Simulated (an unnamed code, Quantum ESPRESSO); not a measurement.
# Band offsets of the GaP/ZnS(110) superlattice, 5 + 5 layers, a = 5.37 Å, part 2 of 7

Aim: valence and conduction offsets of the GaP/ZnS(110) superlattice, 5 + 5 layers, a = 5.37 Å from the line-up of mean potentials.

Quantum ESPRESSO 7.5; plane-wave DFT, LDA, GBRV ultrasoft pseudopotentials; cross-check by the unnamed code with PAW datasets.

So far. Step 3 (Self-consistent run of bulk GaP): The run needed 9 iterations to bring the estimated error under 1e-07 Ry.

### 4. Bands along a path of bulk GaP

A bands run reads the converged density and follows the path given under K_POINTS.

a.bands.in

```
&control
  prefix = 'a.bands'
  outdir = './out'
  pseudo_dir = './pseudo'
  calculation = 'bands'
/
&system
  ibrav = 0
  nat = 4
  ntyp = 2
  ecutwfc = 40
  ecutrho = 200
  occupations = 'smearing'
  smearing = 'fd'
  degauss = 0.002
  nbnd = 32
/
&electrons
  conv_thr = 1e-07
  mixing_beta = 0.5
  electron_maxstep = 120
/
ATOMIC_SPECIES
  Ga  69.7230  ga_lda_v1.4.uspp.F.UPF
  P   30.9738  p_lda_v1.5.uspp.F.UPF
CELL_PARAMETERS angstrom
  5.37000000000000 0.00000000000000 0.00000000000000
  0.00000000000000 3.79716341497176 0.00000000000000
  0.00000000000000 0.00000000000000 3.79716341497176
ATOMIC_POSITIONS crystal
  Ga  0.000000000000 0.000000000000 0.000000000000
  P   0.250000000000 0.500000000000 0.000000000000
  Ga  0.500000000000 0.500000000000 0.500000000000
  P   0.750000000000 0.000000000000 0.500000000000
K_POINTS crystal_b
6
  0.0000000000 0.0000000000 0.0000000000 20
  1.0000000000 0.0000000000 0.0000000000 1
  0.0000000000 0.0000000000 0.0000000000 20
  0.5000000000 0.0000000000 0.5000000000 1
  0.0000000000 0.0000000000 0.0000000000 20
  0.0000000000 0.5000000000 0.5000000000 1
```

Launch:

```bash
$ cp -r out/a.save out/a.bands.save
$ cp out/a.xml out/a.bands.xml
$ OMP_NUM_THREADS=1 mpirun -n 4 pw.x -nk 4 -in a.bands.in > a.bands.out
```

The log of the run:

```text
[banner, memory and clock lines left out]
Program PWSCF v.7.5 starts

          URL

     Atomic positions and unit cell read from directory:
     ./out/a.bands.save/

     Found identity + (  0.5000 -0.5000 -0.5000) symmetry
     This is a supercell, fractional translations are disabled
     Message from routine setup:
     using ibrav=0 with symmetry is DISCOURAGED, use correct ibrav instead

     G-vector sticks info

     bravais-lattice index     =            0
     lattice parameter (alat)  =      10.1478  a.u.
     unit-cell volume          =     522.5038 (a.u.)^3
     number of atoms/cell      =            4
     number of atomic types    =            2
     number of electrons       =        48.00
     number of Kohn-Sham states=           32
     kinetic-energy cutoff     =      40.0000  Ry
     charge density cutoff     =     200.0000  Ry
     Exchange-correlation=  SLA  PZ   NOGX NOGC
                           (   1   1   0   0   0   0   0)

     celldm(1)=  10.147829  celldm(2)=   0.000000  celldm(3)=   0.000000
     celldm(4)=   0.000000  celldm(5)=   0.000000  celldm(6)=   0.000000

     crystal axes: (cart. coord. in units of alat)
               a(1) = (   1.000000   0.000000   0.000000 )
               a(2) = (   0.000000   0.707107   0.000000 )
               a(3) = (   0.000000   0.000000   0.707107 )

     reciprocal axes: (cart. coord. in units 2 pi/alat)
               b(1) = (  1.000000  0.000000  0.000000 )
               b(2) = (  0.000000  1.414214  0.000000 )
               b(3) = (  0.000000  0.000000  1.414214 )

     PseudoPot. # 1 for Ga read from file:
     ./pseudo/ga_lda_v1.4.uspp.F.UPF
     Pseudo is Ultrasoft + core correction, Zval = 19.0
     Generated by new atomic code, or converted to UPF format
     Using radial grid of  871 points,  6 beta functions with:
                l(1) =   0
                l(2) =   0
                l(3) =   1
                l(4) =   1
                l(5) =   2
                l(6) =   2
     Q(r) pseudized with  8 coefficients,  rinner =    1.250   1.250   1.250
                                                       1.250   1.250

     PseudoPot. # 2 for P  read from file:
     ./pseudo/p_lda_v1.5.uspp.F.UPF
     Pseudo is Ultrasoft + core correction, Zval =  5.0
     Generated by new atomic code, or converted to UPF format
     Using radial grid of  903 points,  6 beta functions with:
                l(1) =   0
                l(2) =   0
                l(3) =   1
                l(4) =   1
                l(5) =   2
                l(6) =   2
     Q(r) pseudized with  8 coefficients,  rinner =    1.300   1.300   1.300
                                                       1.300   1.300

     atomic species   valence    mass     pseudopotential
     Ga               19.00    69.72300     Ga( 1.00)
     P                 5.00    30.97380     P ( 1.00)

      8 Sym. Ops. (no inversion) found

   Cartesian axes

     site n.     atom                  positions (alat units)
         1        Ga     tau(   1) = (   0.0000000   0.0000000   0.0000000  )
         2        P      tau(   2) = (   0.2500000   0.3535534   0.0000000  )
         3        Ga     tau(   3) = (   0.5000000   0.3535534   0.3535534  )
         4        P      tau(   4) = (   0.7500000   0.0000000   0.3535534  )

     number of k points=    63  Fermi-Dirac smearing, width (Ry)=  0.0020
                       cart. coord. in units 2pi/alat
        k(    1) = (   0.0000000   0.0000000   0.0000000), wk =   0.0317460
        k(    2) = (   0.0500000   0.0000000   0.0000000), wk =   0.0317460
        k(    3) = (   0.1000000   0.0000000   0.0000000), wk =   0.0317460
        k(    4) = (   0.1500000   0.0000000   0.0000000), wk =   0.0317460
        k(    5) = (   0.2000000   0.0000000   0.0000000), wk =   0.0317460
        k(    6) = (   0.2500000   0.0000000   0.0000000), wk =   0.0317460
        k(    7) = (   0.3000000   0.0000000   0.0000000), wk =   0.0317460
        k(    8) = (   0.3500000   0.0000000   0.0000000), wk =   0.0317460
        k(    9) = (   0.4000000   0.0000000   0.0000000), wk =   0.0317460
        k(   10) = (   0.4500000   0.0000000   0.0000000), wk =   0.0317460
        k(   11) = (   0.5000000   0.0000000   0.0000000), wk =   0.0317460
        k(   12) = (   0.5500000   0.0000000   0.0000000), wk =   0.0317460
        k(   13) = (   0.6000000   0.0000000   0.0000000), wk =   0.0317460
        k(   14) = (   0.6500000   0.0000000   0.0000000), wk =   0.0317460
        k(   15) = (   0.7000000   0.0000000   0.0000000), wk =   0.0317460
        k(   16) = (   0.7500000   0.0000000   0.0000000), wk =   0.0317460
        k(   17) = (   0.8000000   0.0000000   0.0000000), wk =   0.0317460
        k(   18) = (   0.8500000   0.0000000   0.0000000), wk =   0.0317460
        k(   19) = (   0.9000000   0.0000000   0.0000000), wk =   0.0317460
        k(   20) = (   0.9500000   0.0000000   0.0000000), wk =   0.0317460
        k(   21) = (   1.0000000   0.0000000   0.0000000), wk =   0.0317460
        k(   22) = (   0.0000000   0.0000000   0.0000000), wk =   0.0317460
        k(   23) = (   0.0250000   0.0000000   0.0353553), wk =   0.0317460
        k(   24) = (   0.0500000   0.0000000   0.0707107), wk =   0.0317460
        k(   25) = (   0.0750000   0.0000000   0.1060660), wk =   0.0317460
        k(   26) = (   0.1000000   0.0000000   0.1414214), wk =   0.0317460
        k(   27) = (   0.1250000   0.0000000   0.1767767), wk =   0.0317460
        k(   28) = (   0.1500000   0.0000000   0.2121320), wk =   0.0317460
        k(   29) = (   0.1750000   0.0000000   0.2474874), wk =   0.0317460
        k(   30) = (   0.2000000   0.0000000   0.2828427), wk =   0.0317460
        k(   31) = (   0.2250000   0.0000000   0.3181981), wk =   0.0317460
        k(   32) = (   0.2500000   0.0000000   0.3535534), wk =   0.0317460
        k(   33) = (   0.2750000   0.0000000   0.3889087), wk =   0.0317460
        k(   34) = (   0.3000000   0.0000000   0.4242641), wk =   0.0317460
        k(   35) = (   0.3250000   0.0000000   0.4596194), wk =   0.0317460
        k(   36) = (   0.3500000   0.0000000   0.4949747), wk =   0.0317460
        k(   37) = (   0.3750000   0.0000000   0.5303301), wk =   0.0317460
        k(   38) = (   0.4000000   0.0000000   0.5656854), wk =   0.0317460
        k(   39) = (   0.4250000   0.0000000   0.6010408), wk =   0.0317460
        k(   40) = (   0.4500000   0.0000000   0.6363961), wk =   0.0317460
        k(   41) = (   0.4750000   0.0000000   0.6717514), wk =   0.0317460
        k(   42) = (   0.5000000   0.0000000   0.7071068), wk =   0.0317460
        k(   43) = (   0.0000000   0.0000000   0.0000000), wk =   0.0317460
[...]
9.7246   9.7839  12.6731  12.7033  12.7033  12.7297  16.2114  16.2439

          k = 0.5000 0.0000 0.7071 (  2208 PWs)   bands (ev):

   -85.6643 -85.6641 -85.6641 -85.6631 -85.6629 -85.6629  -6.7015  -6.7011
    -6.5774  -6.5771  -6.5767  -6.5765  -6.4826  -6.4824  -6.4816  -6.4815
    -2.5440  -2.5440   1.1070   1.1071   6.8876   6.8876   6.8877   6.8878
     9.7193   9.7194  12.6991  12.6992  12.6992  12.6993  16.2115  16.2115

          k = 0.0000 0.0000 0.0000 (  2245 PWs)   bands (ev):

   -85.6647 -85.6644 -85.6644 -85.6635 -85.6630 -85.6630  -6.7395  -6.6057
    -6.6057  -6.6056  -6.5346  -6.5296  -6.5296  -6.4906  -6.4905  -6.4650
    -4.7857  -1.5615   1.0154   5.2174   5.2174   8.0844   8.0847   8.0847
     9.4928   9.7165  10.0574  11.8600  11.8600  11.8600  16.7689  17.8756

          k = 0.0000 0.0354 0.0354 (  2233 PWs)   bands (ev):

   -85.6646 -85.6643 -85.6642 -85.6634 -85.6630 -85.6630  -6.7391  -6.6069
    -6.6052  -6.6051  -6.5348  -6.5303  -6.5291  -6.4907  -6.4904  -6.4653
    -4.7740  -1.5588   1.0201   5.1886   5.1916   7.9770   8.0479   8.0482
     9.5476   9.7718  10.1611  11.8252  11.9086  11.9086  16.8299  17.7479

          k = 0.0000 0.0707 0.0707 (  2231 PWs)   bands (ev):

   -85.6646 -85.6643 -85.6642 -85.6633 -85.6631 -85.6630  -6.7377  -6.6104
    -6.6038  -6.6037  -6.5352  -6.5324  -6.5277  -6.4912  -6.4899  -6.4661
    -4.7391  -1.5511   1.0340   5.1074   5.1191   7.7042   7.9440   7.9443
     9.7071   9.9327  10.4192  11.7279  12.0486  12.0486  17.0041  17.4245

          k = 0.0000 0.1061 0.1061 (  2239 PWs)   bands (ev):

   -85.6646 -85.6644 -85.6642 -85.6634 -85.6632 -85.6630  -6.7355  -6.6161
    -6.6017  -6.6016  -6.5356  -6.5356  -6.5257  -6.4922  -6.4892  -6.4674
    -4.6813  -1.5389   1.0562   4.9869   5.0126   7.3439   7.7869   7.7872
     9.9588  10.1865  10.7413  11.5896  12.2659  12.2659  16.9720  17.3098

          k = 0.0000 0.1414 0.1414 (  2251 PWs)   bands (ev):

   -85.6646 -85.6645 -85.6644 -85.6634 -85.6633 -85.6631  -6.7327  -6.6236
    -6.5988  -6.5986  -6.5398  -6.5359  -6.5232  -6.4937  -6.4881  -6.4692
    -4.6009  -1.5234   1.0851   4.8437   4.8874   6.9415   7.5930   7.5933
    10.2869  10.5172  11.0259  11.4737  12.5437  12.5438  16.5278  17.2201

          k = 0.0000 0.1768 0.1768 (  2248 PWs)   bands (ev):

   -85.6646 -85.6645 -85.6643 -85.6634 -85.6632 -85.6631  -6.7293  -6.6324
    -6.5950  -6.5949  -6.5446  -6.5362  -6.5204  -6.4955  -6.4868  -6.4713
    -4.4985  -1.5060   1.1184   4.6937   4.7584   6.5182   7.3770   7.3772
    10.6759  10.9093  11.0404  11.5894  12.8675  12.8675  16.1070  16.6380

          k = 0.0000 0.2121 0.2121 (  2248 PWs)   bands (ev):

   -85.6647 -85.6644 -85.6644 -85.6635 -85.6632 -85.6631  -6.7259  -6.6422
    -6.5907  -6.5906  -6.5495  -6.5364  -6.5175  -6.4978  -6.4854  -6.4737
    -4.3748  -1.4884   1.1533   4.5510   4.6377   6.0844   7.1502   7.1504
    10.8642  11.1115  11.3492  11.8311  13.2255  13.2256  15.7656  16.0426

          k = 0.0000 0.2475 0.2475 (  2252 PWs)   bands (ev):

   -85.6647 -85.6645 -85.6644 -85.6635 -85.6632 -85.6631  -6.7226  -6.6525
    -6.5857  -6.5856  -6.5542  -6.5365  -6.5145  -6.5005  -6.4837  -6.4761
    -4.2304  -1.4724   1.1863   4.4270   4.5347   5.6452   6.9211   6.9213
    10.6583  11.5785  11.8236  12.0027  13.6093  13.6094  15.4473  15.4904

          k = 0.0000 0.2828 0.2828 (  2228 PWs)   bands (ev):

   -85.6645 -85.6643 -85.6642 -85.6633 -85.6631 -85.6630  -6.7198  -6.6630
    -6.5803  -6.5802  -6.5579  -6.5366  -6.5118  -6.5035  -6.4818  -6.4783
    -4.0661  -1.4595   1.2135   4.3312   4.4565   5.2038   6.6958   6.6961
    10.4532  12.0433  12.0538  12.3152  14.0128  14.0129  14.8695  14.9025

          k = 0.0000 0.3182 0.3182 (  2238 PWs)   bands (ev):

   -85.6645 -85.6644 -85.6643 -85.6633 -85.6632 -85.6630  -6.7180  -6.6735
    -6.5746  -6.5745  -6.5605  -6.5367  -6.5100  -6.5068  -6.4800  -6.4798
    -3.8827  -1.4512   1.2316   4.2706   4.4076   4.7623   6.4788   6.4790
    10.2586  11.9461  12.4810  12.7817  14.3513  14.4074  14.4316  14.4316

          k = 0.0000 0.3536 0.3536 (  2242 PWs)   bands (ev):

   -85.6646 -85.6644 -85.6643 -85.6634 -85.6632 -85.6630  -6.7174  -6.6837
    -6.5687  -6.5686  -6.5613  -6.5367  -6.5103  -6.5093  -6.4806  -6.4779
    -3.6815  -1.4483   1.2379   4.2499   4.3223   4.3910   6.2734   6.2737
    10.0796  11.7460  12.6865  13.0348  14.0810  14.1792  14.8623  14.8624

          k = 0.0000 0.3889 0.3889 (  2230 PWs)   bands (ev):

   -85.6645 -85.6643 -85.6642 -85.6633 -85.6631 -85.6629  -6.7180  -6.6934
    -6.5627  -6.5626  -6.5603  -6.5366  -6.5139  -6.5099  -6.4800  -6.4759
    -3.4635  -1.4512   1.2316   3.8859   4.2706   4.4076   6.0822   6.0824
     9.9195  11.4892  12.4811  12.7817  14.3514  14.4073  15.3028  15.3029

          k = 0.0000 0.4243 0.4243 (  2212 PWs)   bands (ev):

   -85.6644 -85.6642 -85.6641 -85.6631 -85.6630 -85.6628  -6.7199  -6.7025
    -6.5581  -6.5567  -6.5565  -6.5366  -6.5174  -6.5118  -6.4784  -6.4739
    -3.2306  -1.4595   1.2136   3.4551   4.3311   4.4565   5.9071   5.9073
     9.7806  11.2108  12.0539  12.3151  14.8696  14.9024  15.7512  15.7512

          k = 0.0000 0.4596 0.4596 (  2232 PWs)   bands (ev):

   -85.6644 -85.6644 -85.6643 -85.6632 -85.6631 -85.6631  -6.7226  -6.7108
    -6.5542  -6.5512  -6.5510  -6.5365  -6.5209  -6.5144  -6.4762  -6.4721
    -2.9849  -1.4724   1.1863   3.0328   4.4269   4.5347   5.7495   5.7498
     9.6645  10.9332  11.5786  11.8235  15.4474  15.4903  16.2055  16.2056

          k = 0.0000 0.4950 0.4950 (  2232 PWs)   bands (ev):

   -85.6644 -85.6644 -85.6643 -85.6632 -85.6631 -85.6631  -6.7259  -6.7182
    -6.5495  -6.5459  -6.5458  -6.5363  -6.5242  -6.5174  -6.4738  -6.4704
    -2.7298  -1.4885   1.1534   2.6227   4.5509   4.6377   5.6109   5.6111
     9.5724  10.6694  11.1116  11.3492  16.0426  16.1134  16.6640  16.6641

          k = 0.0000 0.5303 0.5303 (  2224 PWs)   bands (ev):

   -85.6644 -85.6644 -85.6642 -85.6632 -85.6631 -85.6629  -6.7294  -6.7246
    -6.5446  -6.5412  -6.5410  -6.5361  -6.5270  -6.5204  -6.4714  -6.4689
    -2.4699  -1.5061   1.1185   2.2304   4.6936   4.7584   5.4921   5.4923
     9.5052  10.4273  10.6760  10.9093  16.6381  16.7457  17.1235  17.1236

          k = 0.0000 0.5657 0.5657 (  2226 PWs)   bands (ev):

   -85.6644 -85.6644 -85.6642 -85.6631 -85.6631 -85.6630  -6.7328  -6.7299
    -6.5398  -6.5372  -6.5370  -6.5359  -6.5296  -6.5232  -6.4693  -6.4675
    -2.2129  -1.5234   1.0852   1.8639   4.8436   4.8874   5.3939   5.3941
     9.4634  10.2116  10.2870  10.5172  17.2202  17.3649  17.5786  17.5787

          k = 0.0000 0.6010 0.6010 (  2234 PWs)   bands (ev):

   -85.6644 -85.6644 -85.6643 -85.6632 -85.6631 -85.6631  -6.7356  -6.7341
    -6.5357  -6.5355  -6.5340  -6.5337  -6.5317  -6.5257  -6.4676  -6.4665
    -1.9705  -1.5389   1.0563   1.5358   4.9867   5.0126   5.3169   5.3171
     9.4467   9.9589  10.0257  10.1865  17.7729  17.9401  18.0185  18.0185

          k = 0.0000 0.6364 0.6364 (  2238 PWs)   bands (ev):

   -85.6645 -85.6644 -85.6643 -85.6633 -85.6631 -85.6631  -6.7378  -6.7372
    -6.5351  -6.5332  -6.5326  -6.5316  -6.5312  -6.5277  -6.4664  -6.4656
    -1.7620  -1.5511   1.0342   1.2656   5.1072   5.1191   5.2616   5.2618
     9.4534   9.7072   9.8731   9.9327  18.2722  18.4194  18.4194  18.4217

          k = 0.0000 0.6718 0.6718 (  2220 PWs)   bands (ev):

   -85.6644 -85.6643 -85.6642 -85.6631 -85.6630 -85.6630  -6.7392  -6.7390
    -6.5348  -6.5341  -6.5306  -6.5301  -6.5295  -6.5291  -6.4656  -6.4651
    -1.6153  -1.5589   1.0202   1.0817   5.1884   5.1916   5.2283   5.2285
     9.4767   9.5477   9.7620   9.7718  18.6723  18.7289  18.7290  18.7425

          k = 0.0000 0.7071 0.7071 (  2212 PWs)   bands (ev):

   -85.6643 -85.6643 -85.6642 -85.6630 -85.6630 -85.6630  -6.7396  -6.7396
    -6.5347  -6.5342  -6.5300  -6.5296  -6.5296  -6.5289  -6.4654  -6.4649
    -1.5615  -1.5615   1.0154   1.0156   5.2172   5.2172   5.2173   5.2174
     9.4929   9.4929   9.7165   9.7165  18.8531  18.8531  18.8531  18.8532

     XML data file, pseudopotentials, collected wavefunctions

```

Numbers from this step:

- valence top, on the run's zero: 8.085 eV
- conduction bottom, on the run's zero: 9.447 eV
- gap by band count: 1.362 eV

Band numbers count within the set of bands kept for display; the cell holds two formula units, so the X point along 001 folds onto the zone centre. Electronic bands along the path, in eV, zero at the Fermi level, which the smearing puts inside the gap; v1 is the highest filled band, c1 the lowest empty one:

```
  point     v4     v3     v2     v1    c1    c2    c3    c4
      L  -1.98  -1.98  -1.98  -1.98  0.85  0.85  3.83  3.83
halfway  -4.25  -2.96  -1.50  -1.50  1.36  1.52  3.89  3.89
      Γ  -3.65  -0.78  -0.78  -0.78  0.63  0.85  1.19  2.99
halfway  -4.54  -4.47  -2.59  -2.59  1.21  2.88  3.82  4.17
      X  -3.65  -3.65  -3.65  -3.65  0.63  0.63  0.85  0.85
```

### 5. Potential by pp.x of bulk GaP

plot_num = 11 writes the bare and Hartree potential, whose mean serves as the common reference.

a.pot.in

```
&inputpp
  prefix = 'a'
  outdir = './out'
  filplot = 'a.pot.dat'
  plot_num = 11
/
```

Launch:

```bash
$ OMP_NUM_THREADS=1 mpirun -n 4 pp.x -in a.pot.in > a.pot.out
```

The log of the run:

```text
[banner, memory and clock lines left out]
Program POST-PROC v.7.5 starts

          URL

     ./out/a.save/

     IMPORTANT: XC functional enforced from input :
     Exchange-correlation= PZ
                           (   1   1   0   0   0   0   0)
     Any further DFT definition will be discarded
     Please, verify this is what you really want

     Check: negative core charge=   -0.000001

     Calling punch_plot, plot_num =  11
     Writing data to file  a.pot.dat
     Message from routine chdens:
     namelist plot not found or invalid, exiting
```

Electrostatic potential energy of an electron; zero at the Fermi level, which the smearing puts inside the gap. The potential energy, planar mean by z:

```
z (Å)  potential energy, planar mean (eV)
 0.00                               -10.9
 0.11                               -10.6
 0.21                               -9.65
 0.42                               -6.53
 0.53                               -4.72
 0.63                               -3.08
 0.74                               -1.85
 0.84                               -1.12
 1.05                               -1.12
 1.16                               -1.85
 1.27                               -3.08
 1.37                               -4.72
 1.48                               -6.53
 1.69                               -9.65
 1.79                               -10.6
 1.90                               -10.9
 2.00                               -10.6
 2.22                               -8.26
 2.32                               -6.53
 2.43                               -4.72
 2.53                               -3.08
 2.64                               -1.85
 2.85                              -0.890
 2.95                               -1.12
 3.06                               -1.85
 3.16                               -3.08
 3.27                               -4.72
 3.48                               -8.26
 3.59                               -9.65
 3.69                               -10.6
```

### 6. Macroscopic average of bulk GaP

A running mean over one period damps the atomic wiggles and leaves the mean of this pseudopotential's potential.

a.avg.in

```
1
a.pot.dat
1.0
40
3
7.1755989047
```

Launch:

```bash
$ OMP_NUM_THREADS=1 average.x < a.avg.in > a.avg.out
```

The log of the run:

```text
[banner, memory and clock lines left out]
Program AVERAGE v.7.5 starts

          URL

     Reading header from file  a.pot.dat
     Reading data from file  a.pot.dat
     Output written to file avg.dat

[...]
```

Numbers from this step:

- average.x's running mean over the crystal, on the run's own zero: 3.127 eV
- mean potential by an exact Fourier window over the crystal, on the run's own zero: 3.127 eV

Electrostatic potential energy of an electron; zero at the Fermi level, which the smearing puts inside the gap; window 3.7972 Å. Table of potential energy, running mean by z:

```csv
z (Å),"potential energy, running mean (eV)"
0.00,-5.61
0.19,-5.63
0.38,-5.70
0.57,-5.78
0.66,-5.82
0.85,-5.86
1.04,-5.86
1.23,-5.82
1.42,-5.74
1.61,-5.66
1.80,-5.61
1.90,-5.61
2.09,-5.63
2.28,-5.70
2.47,-5.78
2.66,-5.84
2.85,-5.86
3.04,-5.84
3.13,-5.82
3.32,-5.74
3.51,-5.66
3.70,-5.61
```

In a crystal the running mean should be flat; that of average.x keeps a ripple of 0.26 eV. The line-up therefore uses an exact Fourier window on the same potential.

[end of part 2 of 7]

[Logs are printed without paths, hosts, clocks, repeated set-up lines and the standing remarks that a program may print on its own settings, such as how far it seeks lower states.]

[Hosts, paths, dates, database ids (printed as entryN), source tags and the programs' standing remarks are cut or masked in the printed files.]

[Maps of the electrostatic potential energy from the unnamed code leave out the sawtooth potential of an applied field or a dipole correction, so their vacuum need not be flat; planar profiles and work functions include it.]
